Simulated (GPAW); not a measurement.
# STM contrast on Bi2Te2S quintuple layer monolayer

What would a tunnelling microscope show on Bi2Te2S quintuple layer monolayer?

Method: GPAW, PAW setups; layer in a repeated cell with vacuum, relaxation of atoms and in-plane cell, in the first sound run; inputs show where later runs differ, in GPAW 26.7.0.

### 1. Starting point

The cell holds 5 atoms: 2 Te, 2 Bi and 1 S. Its edges and angles: a = 4.250 Å, b = 4.250 Å, c = 21.200 Å, α = 90.0°, β = 90.0°, γ = 120.0°. Vacuum lies along c.

### 2. Relaxing the atoms

The atoms are relaxed first, since the surface dipole, and with it the work function, follows the positions of the outer layers.

The input, run.py:

```python
import json
import numpy as np
from ase import Atoms
from ase.filters import FrechetCellFilter
from ase.optimize import BFGS
from gpaw import GPAW, PW

slab = Atoms(
    ['Te', 'Bi', 'S', 'Bi', 'Te'],
    positions=[
        [-0.00000, 2.45374, 7.00000],
        [2.12500, 1.22687, 8.65000],
        [0.00000, 0.00000, 10.60000],
        [-0.00000, 2.45374, 12.55000],
        [2.12500, 1.22687, 14.20000]],
    cell=[[4.25, 0.0, 0.0], [-2.125, 3.68061, 0.0], [0.0, 0.0, 21.2]],
    pbc=[True, True, True])

slab.calc = GPAW(mode=PW(600), xc='PBE', kpts={'size': (9, 9, 1), 'gamma': True},
                 occupations={'name': 'fermi-dirac', 'width': 0.05}, nbands='160%',
                 convergence={'density': 1e-05}, maxiter=200,
                 symmetry={'tolerance': 1e-3}, txt='slab.txt')
result = {}
# The in-plane cell is free; stress needs a cell that repeats along all three vectors
path = []
opt = BFGS(FrechetCellFilter(slab, mask=[1, 1, 0, 0, 0, 1]), maxstep=0.2)
opt.attach(lambda: path.append((slab.get_potential_energy(), slab.positions.tolist(), slab.get_forces().tolist())))
result['relaxed'] = bool(opt.run(fmax=0.02, steps=45))
result['path'] = path
result['cell'] = slab.cell.tolist()
print('in-plane lattice', slab.cell.cellpar().round(4)[[0, 1, 5]])
energy = slab.get_potential_energy()
fermi = slab.calc.get_fermi_level()
v = slab.calc.get_electrostatic_potential().mean((0, 1)) - fermi
n = slab.calc.get_pseudo_density().mean((0, 1))
L = slab.cell[2, 2]
z = np.arange(len(v)) * L / len(v)
low, high = slab.positions[:, 2].min(), slab.positions[:, 2].max()
below, above = np.interp([low - 4.8, high + 4.8], z, v)
slopes = [np.interp(x, z, np.gradient(v, z)) for x in (low - 4.8, high + 4.8)]
eps = np.array([[slab.calc.get_eigenvalues(k, s) for k in range(len(slab.calc.get_ibz_k_points()))]
                for s in range(slab.calc.get_number_of_spins())]) - fermi
top, bottom = eps[eps < 0].max(), eps[eps > 0].min()
dipole = slab.get_dipole_moment()[2]
print(f'energy {energy:.4f} eV, Fermi level {fermi:.4f} eV, dipole {dipole:.5f} e A')
print(f'potential 4.8 A off the faces, from the Fermi level: lower {below:.4f} eV, upper {above:.4f} eV')
print(f'slope of the potential there: lower {slopes[0]:.5f}, upper {slopes[1]:.5f} eV/A')
print(f'nearest levels on the mesh: {top:.4f} and {bottom:.4f} eV')
print('magnetic moment', round(slab.get_magnetic_moment(), 3))
result.update(energy=energy, fermi=fermi, dipole=dipole, below=below, above=above, slopes=slopes, edges=[top, bottom],
              z=z.tolist(), v=v.tolist(), n=n.tolist(), positions=slab.positions.tolist(),
              forces=slab.get_forces(apply_constraint=False).tolist(), moments=slab.get_magnetic_moments().tolist())
json.dump(result, open('result.json', 'w'))
```

On the command line:

```bash
OMP_NUM_THREADS=1 OPENBLAS_NUM_THREADS=1 python run.py
```

What it wrote:

```text
Step          Energy          fmax
BFGS:    0      -21.009490        1.623846
BFGS:    1      -21.105781        1.273972
BFGS:    2      -21.245310        0.206818
BFGS:    3      -21.247838        0.177929
BFGS:    4      -21.252752        0.234962
BFGS:    5      -21.259268        0.246413
BFGS:    6      -21.265287        0.178268
BFGS:    7      -21.267902        0.108668
BFGS:    8      -21.268798        0.120738
BFGS:    9      -21.269823        0.119449
BFGS:   10      -21.272037        0.112736
BFGS:   11      -21.275067        0.127759
BFGS:   12      -21.277291        0.080598
BFGS:   13      -21.277971        0.022301
BFGS:   14      -21.278022        0.001804
in-plane lattice [  4.2845   4.2845 120.    ]
energy -21.2780 eV, Fermi level -0.0121 eV, dipole -0.00063 e A
potential 4.8 A off the faces, from the Fermi level: lower 4.9690 eV, upper 4.9690 eV
slope of the potential there: lower -0.00011, upper 0.00011 eV/A
nearest levels on the mesh: -0.5658 and 0.4148 eV
magnetic moment 0.0
```

It took 19 min on 1 thread of Arm Neoverse V2, shared host; peak memory 0.71 GiB.

This step gave:

```yaml
dipole_along_the_normal: -6.26e-4 e·Å
levels_nearest_the_fermi_level_on_the_mesh: -0.5658, 0.4148 eV from the Fermi level
```

Table of electrostatic potential energy of an electron (without an applied field's), less the Fermi level, planar mean by z:

| z (Å) | electrostatic potential energy of an electron (without an applied field's), less the Fermi level, planar mean (eV) |
| --- | --- |
| 0.0 | 4.97 |
| 0.5 | 4.97 |
| 1.0 | 4.97 |
| 1.5 | 4.97 |
| 2.0 | 4.97 |
| 2.5 | 4.97 |
| 3.0 | 4.97 |
| 3.5 | 4.97 |
| 4.0 | 4.96 |
| 4.5 | 4.93 |
| 5.0 | 4.83 |
| 5.5 | 4.39 |
| 6.0 | 2.65 |
| 6.5 | -3.39 |
| 7.0 | -12.5 |
| 7.5 | -7.16 |
| 8.0 | -3.28 |
| 8.5 | -9.75 |
| 9.0 | -12.5 |
| 9.5 | -3.64 |
| 10.0 | -1.35 |
| 10.5 | -8.24 |
| 11.0 | -3.44 |
| 11.5 | -1.50 |
| 12.0 | -9.12 |
| 12.5 | -12.8 |
| 13.0 | -4.83 |
| 13.5 | -4.32 |
| 14.0 | -12.0 |
| 14.5 | -7.58 |
| 15.0 | 1.00 |
| 15.5 | 3.95 |
| 16.0 | 4.72 |
| 16.5 | 4.91 |
| 17.0 | 4.95 |
| 17.5 | 4.97 |
| 18.0 | 4.97 |
| 18.5 | 4.97 |
| 19.0 | 4.97 |
| 19.5 | 4.97 |
| 20.0 | 4.97 |
| 20.5 | 4.97 |
| 21.0 | 4.97 |

Table of pseudo valence density, planar mean by z:

| z (Å) | pseudo valence density, planar mean (e/Å³) |
| --- | --- |
| 3.0 | 2.2e-5 |
| 3.5 | 9.5e-5 |
| 4.0 | 3.9e-4 |
| 4.5 | 0.00157 |
| 5.0 | 0.00638 |
| 5.5 | 0.0253 |
| 6.0 | 0.0904 |
| 6.5 | 0.203 |
| 7.0 | 0.0936 |
| 7.5 | 0.240 |
| 8.0 | 0.269 |
| 8.5 | 0.565 |
| 9.0 | 0.816 |
| 9.5 | 0.280 |
| 10.0 | 0.249 |
| 10.5 | 0.250 |
| 11.0 | 0.270 |
| 11.5 | 0.235 |
| 12.0 | 0.535 |
| 12.5 | 0.824 |
| 13.0 | 0.313 |
| 13.5 | 0.264 |
| 14.0 | 0.124 |
| 14.5 | 0.185 |
| 15.0 | 0.139 |
| 15.5 | 0.0434 |
| 16.0 | 0.0112 |
| 16.5 | 0.00275 |
| 17.0 | 6.7e-4 |
| 17.5 | 1.6e-4 |
| 18.0 | 4.1e-5 |

The relaxation lowered the energy of the cell by 0.269 eV (energies extrapolated to zero smearing; the optimiser's log prints free energies). The largest force left on a free atom is 0.0018 eV/Å.

### 3. The slab's potential

The work function is the vacuum plateau of the electrostatic potential less the Fermi level; a dipole layer lets the two faces have plateaus of their own.

This step: GPAW, PAW setups; slab in vacuum (GPAW 26.7.0).

The cell differs from the one that the last finished run ended in (c 21.200 → 21.082 Å).

The input, run.py:

```python
import json
import numpy as np
from ase import Atoms
from ase.dft.stm import STM
from gpaw import GPAW, PW

slab = Atoms(
    ['Te', 'Bi', 'S', 'Bi', 'Te'],
    positions=[
        [-0.00000, 2.47366, 7.00000],
        [2.14225, 1.23683, 8.78533],
        [-0.00000, -0.00000, 10.54106],
        [-0.00000, 2.47366, 12.29678],
        [2.14225, 1.23683, 14.08211]],
    cell=[[4.2845, -0.0, 0.0], [-2.14225, 3.71048, 0.0], [0.0, 0.0, 21.0821]],
    pbc=[True, True, False])

slab.calc = GPAW(mode=PW(400), xc='PBE', kpts={'size': (9, 9, 1), 'gamma': True},
                 occupations={'name': 'fermi-dirac', 'width': 0.05}, nbands='160%',
                 convergence={'density': 1e-05}, maxiter=200,
                 poissonsolver={'dipolelayer': 'xy'},
                 symmetry={'tolerance': 1e-3}, txt='slab.txt')
result = {}
energy = slab.get_potential_energy()
fermi = slab.calc.get_fermi_level()
v = slab.calc.get_electrostatic_potential().mean((0, 1)) - fermi
n = slab.calc.get_pseudo_density().mean((0, 1))
L = slab.cell[2, 2]
z = np.arange(len(v)) * L / len(v)
low, high = slab.positions[:, 2].min(), slab.positions[:, 2].max()
below, above = np.interp([low - 4.8, high + 4.8], z, v)
slopes = [np.interp(x, z, np.gradient(v, z)) for x in (low - 4.8, high + 4.8)]
eps = np.array([[slab.calc.get_eigenvalues(k, s) for k in range(len(slab.calc.get_ibz_k_points()))]
                for s in range(slab.calc.get_number_of_spins())]) - fermi
top, bottom = eps[eps < 0].max(), eps[eps > 0].min()
dipole = slab.get_dipole_moment()[2]
print(f'energy {energy:.4f} eV, Fermi level {fermi:.4f} eV, dipole {dipole:.5f} e A')
print(f'potential 4.8 A off the faces, from the Fermi level: lower {below:.4f} eV, upper {above:.4f} eV')
print(f'slope of the potential there: lower {slopes[0]:.5f}, upper {slopes[1]:.5f} eV/A')
print(f'nearest levels on the mesh: {top:.4f} and {bottom:.4f} eV')
print('magnetic moment', round(slab.get_magnetic_moment(), 3))
result.update(energy=energy, fermi=fermi, dipole=dipole, below=below, above=above, slopes=slopes, edges=[top, bottom],
              z=z.tolist(), v=v.tolist(), n=n.tolist(), positions=slab.positions.tolist(),
              forces=slab.get_forces(apply_constraint=False).tolist(), moments=slab.get_magnetic_moments().tolist())

# Images need the states of the whole zone, up to time reversal
slab.calc = slab.calc.fixed_density(symmetry={'point_group': False}, txt='states.txt', nbands='220%',
                                    convergence={'bands': 'CBM+0.8'})
stm = STM(slab)
result['stm'] = []
for bias in [-0.5, 0.5]:
    height = high + 3.5
    current = stm.get_averaged_current(bias, height)
    x, y, h = stm.scan(bias, current)
    i, f = divmod(height / L * stm.ldos.shape[2], 1)
    I = abs((1 - f) * stm.ldos[:, :, int(i)] + f * stm.ldos[:, :, int(i) + 1])
    print(f'bias {bias} V: mean current at 3.5 A {current:.4e}, corrugation {np.ptp(h):.4f} A')
    result['stm'].append(dict(bias=bias, current=current, h=(h - high).tolist(), I=I.tolist()))
json.dump(result, open('result.json', 'w'))
```

What it wrote:

```text
energy -21.1596 eV, Fermi level 0.0164 eV, dipole -0.00025 e A
potential 4.8 A off the faces, from the Fermi level: lower 4.9702 eV, upper 4.9676 eV
slope of the potential there: lower -0.00015, upper 0.00015 eV/A
nearest levels on the mesh: -0.5661 and 0.4154 eV
magnetic moment 0.0
bias -0.5 V: mean current at 3.5 A 0.0000e+00, corrugation 0.0000 A
bias 0.5 V: mean current at 3.5 A 4.8166e-07, corrugation 0.1606 A
```

It took 2.9 min on 1 thread; peak memory 0.58 GiB.

Numbers from this step:

```
dipole along the normal                    : -2.50e-4 e·Å
levels nearest the Fermi level on the mesh : -0.5661, 0.4154 eV from the Fermi level
upper work function                        : 4.968 eV
lower work function                        : 4.970 eV
corrugation 0.5                            : 0.1606 Å
upper ionisation energy                    : 5.534 eV
```

Electrostatic potential energy of an electron (without an applied field's), less the Fermi level, planar mean against z:

| z (Å) | electrostatic potential energy of an electron (without an applied field's), less the Fermi level, planar mean (eV) |
| --- | --- |
| 0.0 | 4.97 |
| 0.5 | 4.97 |
| 1.0 | 4.97 |
| 1.5 | 4.97 |
| 2.0 | 4.97 |
| 2.5 | 4.97 |
| 3.0 | 4.97 |
| 3.5 | 4.97 |
| 4.0 | 4.96 |
| 4.5 | 4.93 |
| 5.0 | 4.80 |
| 5.5 | 4.28 |
| 6.0 | 2.24 |
| 6.5 | -4.56 |
| 7.0 | -12.7 |
| 7.5 | -6.20 |
| 8.0 | -3.57 |
| 8.5 | -10.8 |
| 9.0 | -11.7 |
| 9.5 | -2.87 |
| 10.0 | -1.76 |
| 10.5 | -8.60 |
| 11.0 | -2.66 |
| 11.5 | -1.96 |
| 12.0 | -10.2 |
| 12.5 | -12.1 |
| 13.0 | -4.19 |
| 13.5 | -5.05 |
| 14.0 | -12.5 |
| 14.5 | -6.29 |
| 15.0 | 1.55 |
| 15.5 | 4.10 |
| 16.0 | 4.75 |
| 16.5 | 4.92 |
| 17.0 | 4.95 |
| 17.5 | 4.96 |
| 18.0 | 4.97 |
| 18.5 | 4.97 |
| 19.0 | 4.97 |
| 19.5 | 4.97 |
| 20.0 | 4.97 |
| 20.5 | 4.97 |

Pseudo valence density, planar mean against z:

| z (Å) | pseudo valence density, planar mean (e/Å³) |
| --- | --- |
| 0.00 | 1.1e-6 |
| 0.65 | 0 |
| 1.08 | 0 |
| 1.72 | 1.9e-6 |
| 2.15 | 3.7e-6 |
| 2.80 | 1.4e-5 |
| 3.44 | 9.4e-5 |
| 3.87 | 3.1e-4 |
| 4.52 | 0.00188 |
| 5.16 | 0.0116 |
| 5.59 | 0.0376 |
| 6.24 | 0.166 |
| 6.67 | 0.179 |
| 7.31 | 0.202 |
| 7.96 | 0.268 |
| 8.39 | 0.496 |
| 9.04 | 0.689 |
| 9.68 | 0.231 |
| 10.11 | 0.269 |
| 10.76 | 0.265 |
| 11.19 | 0.242 |
| 11.83 | 0.398 |
| 12.48 | 0.800 |
| 12.91 | 0.317 |
| 13.55 | 0.262 |
| 14.20 | 0.0959 |
| 14.63 | 0.208 |
| 15.27 | 0.0653 |
| 15.70 | 0.0210 |
| 16.35 | 0.00346 |
| 16.99 | 5.6e-4 |
| 17.43 | 1.7e-4 |
| 18.07 | 2.9e-5 |
| 18.72 | 3.6e-6 |
| 19.15 | 0 |
| 19.79 | 1.3e-6 |
| 20.22 | 1.1e-6 |
| 20.87 | 0 |

Tip height over the top atom over a1 and a2. Sample bias 0.5 V, constant current at the mean current 3.5 Å over the top atom.

Ten even steps from '_' (3.42 Å) to '@' (3.58 Å):
```
....::::----==++++++++++++==----::::....
__::::::----==============----::::::____
..::::------====----====------::::..____
----------------------------------::::::
----------------------------------------
========--------------==================
++++====------------====++++++++****++++
**++==--------------==++******######****
**++==------------==++****####%%%%####**
**++====------====++**####%%%%%%%%%%####
**++====----====++**##%%@@@@%%%%@@@@%%##
**++==------==++****##@@@@@@@@@@@@@@##**
++==--------==++**##%%@@@@@@@@@@@@%%##**
==----------==++**##%%%%@@@@@@%%%%##**++
----::::----==++##%%%%%%@@@@%%%%%%##++==
--::::::----==**##%%%%@@@@@@%%%%##**==--
..::::..::--==**####%%@@@@%%####**==--::
__..____::--==++**####%%####**++==--::__
....____::--==++****####****++==--::____
....__..----==++**********++==----..__..
```
Columns: a1 from 0 to 0.95; rows upwards: a2 from 0 to 0.95.

Local density of states summed over the bias window over a1 and a2. Sample bias 0.5 V, constant height 3.5 Å over the top atom.

Values in units of 1e-7 arbitrary, 12 rows by 16 columns, each cell a mean:
```
4.2 4.4 4.4 4.5 4.6 4.7 4.8 4.8 4.8 4.8 4.7 4.6 4.4 4.4 4.3 4.2
4.3 4.4 4.5 4.5 4.6 4.7 4.7 4.6 4.7 4.6 4.6 4.5 4.4 4.4 4.3 4.2
4.5 4.6 4.6 4.5 4.6 4.6 4.5 4.6 4.6 4.5 4.6 4.6 4.5 4.5 4.5 4.5
4.8 4.7 4.7 4.6 4.6 4.6 4.6 4.6 4.7 4.7 4.8 4.8 4.8 4.8 4.8 4.8
4.9 4.8 4.7 4.6 4.5 4.6 4.5 4.6 4.8 4.9 5.0 5.1 5.2 5.2 5.1 5.1
5.0 4.8 4.7 4.6 4.6 4.6 4.7 4.8 5.0 5.2 5.3 5.4 5.4 5.4 5.3 5.2
5.0 4.8 4.7 4.5 4.6 4.7 4.8 5.0 5.3 5.5 5.6 5.6 5.6 5.6 5.5 5.2
4.8 4.7 4.6 4.5 4.6 4.8 5.0 5.2 5.4 5.6 5.7 5.7 5.6 5.5 5.3 5.1
4.6 4.5 4.5 4.5 4.6 4.8 5.1 5.3 5.5 5.6 5.7 5.6 5.5 5.3 5.1 4.9
4.4 4.4 4.4 4.4 4.6 4.8 5.1 5.3 5.4 5.6 5.6 5.4 5.3 5.0 4.8 4.6
4.3 4.3 4.2 4.4 4.6 4.8 5.0 5.2 5.4 5.4 5.3 5.1 4.9 4.7 4.5 4.3
4.2 4.2 4.2 4.4 4.6 4.8 5.0 5.0 5.1 5.1 5.0 4.9 4.6 4.5 4.3 4.2
```
Columns: a1 from 0 to 0.95; rows upwards: a2 from 0 to 0.95.

The layer is gapped, so the Fermi level lies somewhere inside the gap, set by smearing and numerics, and these work functions are no property of the material; the band edges below the vacuum level are. The potential is flat to 1.5e-4 eV/Å where it is read, so the vacuum is wide enough. At -0.5 V the search found no usable constant-current contour near the set height, since the window lies inside the gap and carries no current, so the printed corrugation is no image; it is left out.

### 4. What came out

```yaml
work_function_both_faces_fermi_level_placed_in_the_gap_by_the_smearing: 4.97 eV
ionisation_energy_from_the_upper_face_highest_filled_level_on_the_mesh: 5.53 eV
electron_affinity_from_the_upper_face_lowest_empty_kohn_sham_level_on_the_mesh: 4.55 eV
dipole_along_the_normal: -2.5e-4 e Å, near the numerical noise
corrugation_at_0p5_v: 0.161 Å
```

At 0.5 V the tip height varies by 0.16 Å over the cell. Negative sample bias images filled states, positive bias empty ones. The levels nearest the Fermi level on the mesh lie 0.981 eV apart, so the slab is gapped there: the smearing puts the Fermi level inside the gap, and from either face the ionisation energy is the work function plus 0.57 eV. Both are Kohn-Sham levels on the mesh, and semilocal gaps are too small, so the affinity tends to come out too large and the ionisation energy too small. The images are of Tersoff-Hamann type: an s-wave tip, no tip-sample forces, heights closer than in a microscope. With elements this heavy, spin-orbit coupling can move band edges by tenths of an eV. Biases count from a Fermi level whose place in the gap is arbitrary, so only their reach past the band edges has a meaning. The small printed dipole stands for a step of 2.8 meV from the lower to the upper face, and the probes find -2.6 meV; values this small are near the numerical noise of both. The layer's cell and atoms come from the relaxation; spin-orbit coupling and temperature are left out.

[Logs are printed without paths, hosts, clocks, repeated set-up lines and the standing remarks that a program may print on its own settings, such as how far it seeks lower states.]

[Hosts, paths, dates, database ids (printed as entryN), source tags and the programs' standing remarks are cut or masked in the printed files.]
